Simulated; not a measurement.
**TeMoS (1T monolayer (Janus)): band edges against the vacuum level**

Wanted: ionisation potential and electron affinity of TeMoS (1T monolayer (Janus)) from density functionals and G0W0.

Method: density functionals and G0W0, plane waves, PAW, Coulomb interaction cut off across the vacuum.

Most raw output is cut from this account.

## 1. Starting point

The cell holds 3 atoms: 1 Mo, 1 S and 1 Te. Its edges and angles: a = 3.321 Å, b = 3.321 Å, c = 30.200 Å, α = 90.0°, β = 90.0°, γ = 120.0°. Vacuum lies along c.

The structure was relaxed with PBE. The runs that relaxed it are not among those shown. Spin-orbit coupling is left out unless a step names it. The Coulomb interaction is cut off across the vacuum.

## 2. PBE, 6×6×1 mesh

The cheap functional maps the bands first; the places of the edges decide which points the dearer methods must see.

This step: DFT, PBE, plane waves, PAW; PAW set soft_1.

input.yaml reads:

```yaml
crystal:
  lattice:
    - [3.3210968775, 0.0, 0.0]
    - [-1.6605484387, 2.8761542643, 0.0]
    - [0.0, 0.0, 30.2]
  atoms:
    - { symbol: Mo, position: [0.0, 0.0, 0.5091389458] }
    - { symbol: S, position: [0.3333333333, 0.6666666667, 0.557704859] }
    - { symbol: Te, position: [0.6666666667, 0.3333333333, 0.442295141] }
  periodic: [true, true, false]
kpoints:
  mp_grid: { grid: [6, 6, 1] }
  band_path:
    path:
      - [0, 0, 0]
      - [0.5, 0, 0]
      - [0.3333333333333, 0.3333333333333, 0]
      - [0, 0, 0]
    npoints: 10
hamiltonian:
  xc: pbe
  pseudopotentials: { kind: paw, paw: { folder: soft_1 } }
scf:
  occupations: { method: fermi_dirac, width: 0.02 }
  n_extra_bands: 5
output:
  eigenvalues: true
  write_density: true
  write_potential: true
  elf: true
  volumetric_format: npy
```

Command:

```bash
dft run input.yaml --threads 4 --pin off --max-ram 17510MiB --backend cpu --events-out ev --progress --plain --runs-dir out
```

The job ended after 4.2 s (4 threads of Arm Neoverse V1, shared host; peak memory 0.53 GiB; 16 s of CPU time).

Numbers from this step:

| Property | Result |
| --- | --- |
| filled bands | 18 |
| gap | 0.2741 eV |
| valence top at | K |
| conduction bottom at | k = (0.267, 0.267, 0.000) |
| least direct gap | 0.4300 eV |
| cell height | 30.2 Å |
| thickness between outer atoms | 3.485 Å |
| ionisation potential (top face) | 5.439 eV |
| electron affinity (top face) | 5.165 eV |

The gap is indirect, with the least direct gap 0.16 eV higher.

The planar mean of the electrostatic potential energy by height above the sheet's middle:

| height above the sheet's middle (Å) | planar mean of the electrostatic potential energy (eV) |
| --- | --- |
| -8.5 | -0.658 |
| -8.0 | -0.658 |
| -7.5 | -0.658 |
| -7.0 | -0.658 |
| -6.5 | -0.658 |
| -6.0 | -0.659 |
| -5.5 | -0.660 |
| -5.0 | -0.666 |
| -4.5 | -0.689 |
| -4.0 | -0.787 |
| -3.5 | -1.19 |
| -3.0 | -2.88 |
| -2.5 | -9.74 |
| -2.0 | -13.6 |
| -1.5 | -13.7 |
| -1.0 | -11.2 |
| -0.5 | -10.2 |
| 0.0 | -19.3 |
| 0.5 | -20.0 |
| 1.0 | -12.8 |
| 1.5 | -12.8 |
| 2.0 | -11.2 |
| 2.5 | -3.80 |
| 3.0 | -0.250 |
| 3.5 | 0.473 |
| 4.0 | 0.617 |
| 4.5 | 0.649 |
| 5.0 | 0.656 |
| 5.5 | 0.658 |
| 6.0 | 0.658 |
| 6.5 | 0.658 |
| 7.0 | 0.658 |
| 7.5 | 0.658 |
| 8.0 | 0.658 |
| 8.5 | 0.658 |

## 3. HSE06, 6×6×1 mesh

The screened hybrid is the usual rung above semilocal functionals: a quarter of exact exchange, cut off beyond a few ångström.

This step: DFT, HSE06, plane waves, PAW; PAW set soft_1.

input.yaml, the sections that differ from step 2:

```yaml
kpoints:
  mp_grid: { grid: [6, 6, 1] }
  band_path:
    path:
      - [0.0, 0.0, 0.0]
      - [0.5, 0.0, 0.0]
      - [0.3333333333, 0.3333333333, 0.0]
      - [0.2666666667, 0.2666666667, 0.0]
    npoints: 1
hamiltonian:
  xc: hse06
  pseudopotentials: { kind: paw, paw: { folder: soft_1 } }
scf:
  occupations: { method: fixed }
  n_extra_bands: 5
  convergence: { dr2_threshold: 1.0e-10 }
# crystal, output: as in step 2
```

Elapsed: 71 s, on 4 threads; peak memory 3.9 GiB.

This step gave:

- gap: 0.3208 eV
- valence top at: K
- conduction bottom at: k = (0.267, 0.267, 0.000)
- least direct gap: 0.5186 eV
- cell height: 30.2 Å
- thickness between outer atoms: 3.485 Å
- ionisation potential (top face): 5.674 eV
- electron affinity (top face): 5.353 eV
- exact-exchange fraction: 0.25

The gap stands +0.05 eV against PBE.

## 4. PBE0, 6×6×1 mesh

PBE0 keeps its quarter of exact exchange at all distances, which suits crystals with ε∞ near 4 best.

This step: DFT, PBE0, plane waves, PAW; PAW set soft_1.

Edit input.yaml of step 3 so:

```diff
@@ -20,3 +20,3 @@
 hamiltonian:
-  xc: hse06
+  xc: pbe0
   pseudopotentials: { kind: paw, paw: { folder: soft_1 } }
@@ -25,8 +25,3 @@
   n_extra_bands: 5
-  convergence: { dr2_threshold: 1.0e-10 }
 output:
   eigenvalues: true
-  write_density: true
-  write_potential: true
-  elf: true
-  volumetric_format: npy
```

Run time: 68 s. Hardware: 4 threads; peak memory 4 GiB.

This step gave:

- gap: 0.6146 eV
- valence top at: K
- conduction bottom at: k = (0.267, 0.267, 0.000)
- least direct gap: 0.7133 eV
- ionisation potential (top face): 5.900 eV
- electron affinity (top face): 5.285 eV

The gap stands +0.34 eV against PBE.

## 5. G0W0@PBE, 109 bands, 6×6×1 mesh

G0W0 replaces the xc potential by the self-energy, built once from these orbitals. Only a window of levels is corrected, while the sums run over the empty bands that the input names. This step takes PAW set soft_1 files.

This step: G0W0 on PBE, plane waves, PAW; PAW set soft_1.

input.yaml reads:

```yaml
crystal:
  lattice:
    - [3.3210968775, 0.0, 0.0]
    - [-1.6605484387, 2.8761542643, 0.0]
    - [0.0, 0.0, 30.2]
  atoms:
    - { symbol: Mo, position: [0.0, 0.0, 0.5091389458] }
    - { symbol: S, position: [0.3333333333, 0.6666666667, 0.557704859] }
    - { symbol: Te, position: [0.6666666667, 0.3333333333, 0.442295141] }
  periodic: [true, true, false]
kpoints:
  mp_grid: { grid: [6, 6, 1] }
hamiltonian:
  xc: pbe
  pseudopotentials: { kind: paw, paw: { folder: soft_1 } }
scf:
  occupations: { method: fixed }
gw:
  n_empty_bands: 91
  ecut_chi: 27.0
  qp_bands: [v2, c2]
  qp_kpoints: band_edges
  screening: { model: contour_deformation }
```

Wall time 24 s (4 threads); peak memory 0.92 GiB.

Numbers from this step:

```yaml
bands_summed: 109
plane_waves_in_the_screening_matrix: 115
g0w0_gap_on_the_mesh: 0.5635 eV
k_of_the_valence_top: 0.3333, 0.3333, 0
k_of_the_conduction_bottom: 0.1667, 0.1667, 0
starting_gap_on_the_mesh: 0.4578 eV
least_direct_g0w0_gap_on_the_computed_points: 0.7407 eV
```

The gap on the mesh goes from 0.46 eV to 0.56 eV, a correction of +0.11 eV. Between the two edge states, bare exchange in place of the xc potential would open the gap by 2.54 eV, and correlation takes back 2.44 eV. The start differs from the 0.27 eV found before because this mesh misses an edge.

## 6. G0W0@PBE, 277 bands, 6×6×1 mesh

Bands and screening cutoff are moved together, since each hides the error of the other.

Edit input.yaml of step 5 so:

```diff
@@ -18,4 +18,4 @@
 gw:
-  n_empty_bands: 91
-  ecut_chi: 27.0
+  n_empty_bands: 259
+  ecut_chi: 54.0
   qp_bands: [v2, c2]
```

Wall time 93 s (4 threads); peak memory 2.1 GiB; 5.8 min of CPU time.

This step gave:

```
bands summed                                 : 277
plane waves in the screening matrix          : 211
G0W0 gap on the mesh                         : 0.5836 eV
k of the valence top                         : 0.3333, 0.3333, 0
k of the conduction bottom                   : 0.1667, 0.1667, 0
starting gap on the mesh                     : 0.4578 eV
least direct G0W0 gap on the computed points : 0.7923 eV
```

Against the run with 6×6×1 mesh, 91 empty bands, screening to 27 eV, PAW set soft_1 files, the gap moves by +0.02 eV.

## 7. G0W0@PBE, 577 bands, 6×6×1 mesh

Edit input.yaml of step 6 so:

```diff
@@ -17,5 +17,6 @@
   occupations: { method: fixed }
+  convergence: { dr2_threshold: 1.0e-10 }
 gw:
-  n_empty_bands: 259
-  ecut_chi: 54.0
+  n_empty_bands: 559
+  ecut_chi: 90.0
   qp_bands: [v2, c2]
```

Run time: 7.6 min. Hardware: 4 threads; peak memory 5.7 GiB.

Numbers from this step:

```yaml
bands_summed: 577
plane_waves_in_the_screening_matrix: 593
g0w0_gap_on_the_mesh: 0.6081 eV
k_of_the_valence_top: 0.3333, 0.3333, 0
k_of_the_conduction_bottom: 0.1667, 0.1667, 0
starting_gap_on_the_mesh: 0.4578 eV
least_direct_g0w0_gap_on_the_computed_points: 0.7903 eV
```

Against the run with 6×6×1 mesh, 259 empty bands, screening to 54 eV, PAW set soft_1 files, the gap moves by +0.02 eV.

## 8. Edges on one scale

Energies in eV below the vacuum level of the top face. Times are wall times on 4 threads of Arm Neoverse V1, shared host, good to a factor of about two.

| level | mesh | ionisation potential | electron affinity | difference | time |
| --- | --- | --- | --- | --- | --- |
| PBE | 6×6×1 | 5.44 | 5.16 | 0.27 | 4.2 s |
| HSE06 | 6×6×1 | 5.67 | 5.35 | 0.32 | 71 s |
| PBE0 | 6×6×1 | 5.90 | 5.29 | 0.61 | 68 s |
| G0W0@PBE, 109 bands | 6×6×1 | 4.75 | 4.18 | 0.56 | 24 s |
| G0W0@PBE, 277 bands | 6×6×1 | 5.12 | 4.53 | 0.58 | 93 s |
| G0W0@PBE, 577 bands | 6×6×1 | 5.31 | 4.70 | 0.61 | 7.6 min |

## 9. Summary of results

```json
{"PBE": "IP 5.44 eV, EA 5.16 eV", "HSE06": "IP 5.67 eV, EA 5.35 eV", "PBE0": "IP 5.90 eV, EA 5.29 eV", "G0W0@PBE, 577 bands (short of the band limit)": "IP 5.31 eV, EA 4.70 eV", "estimated G0W0 limit": "IP 5.50 eV, EA 4.86 eV", "known limits": "not at the basis limit; coarse mesh for a sheet; no spin-orbit coupling"}
```

From 109 to 577 bands the ionisation potential grows by +0.57 eV while the gap changes by +0.04 eV. A line in one over the bands estimates limits of 5.50 eV and 4.86 eV; the pair below gives 5.35 eV for the first, so the estimate is still climbing and is likely low. The sheet has a dipole: the vacuum levels of its two faces differ (by 1.32 eV in one of the runs), so the bottom face's values shift. The 6×6×1 mesh misses a band edge: over a band path and the mesh of a run apart the PBE gap is 0.27 eV, so the G0W0 gap over the zone may lie about 0.18 eV below its value on the mesh. Absolute G0W0 levels, the valence edge above all, usually converge more slowly with bands than the gap, and all values hold for this one mesh. The mesh in the plane is coarse for a sheet; gap and any exciton binding can still move on denser ones. The many-body steps are scalar-relativistic: spin-orbit coupling is not in them.

[Paths, hosts, dates, memory and timing lines, banners, echoed tables and standing remarks are left out of the program output.]

[Logs are printed without paths, hosts, clocks, repeated set-up lines and the standing remarks that a program may print on its own settings, such as how far it seeks lower states.]

[Runs of the session that timed out or met a known fault of the program may be left out.]

[Cells called generated may have been cut or substituted from an entry of the Crystallography Open Database or the Materials Project.]

[Hosts, paths, dates, database ids (printed as entryN), source tags and the programs' standing remarks are cut or masked in the printed files.]
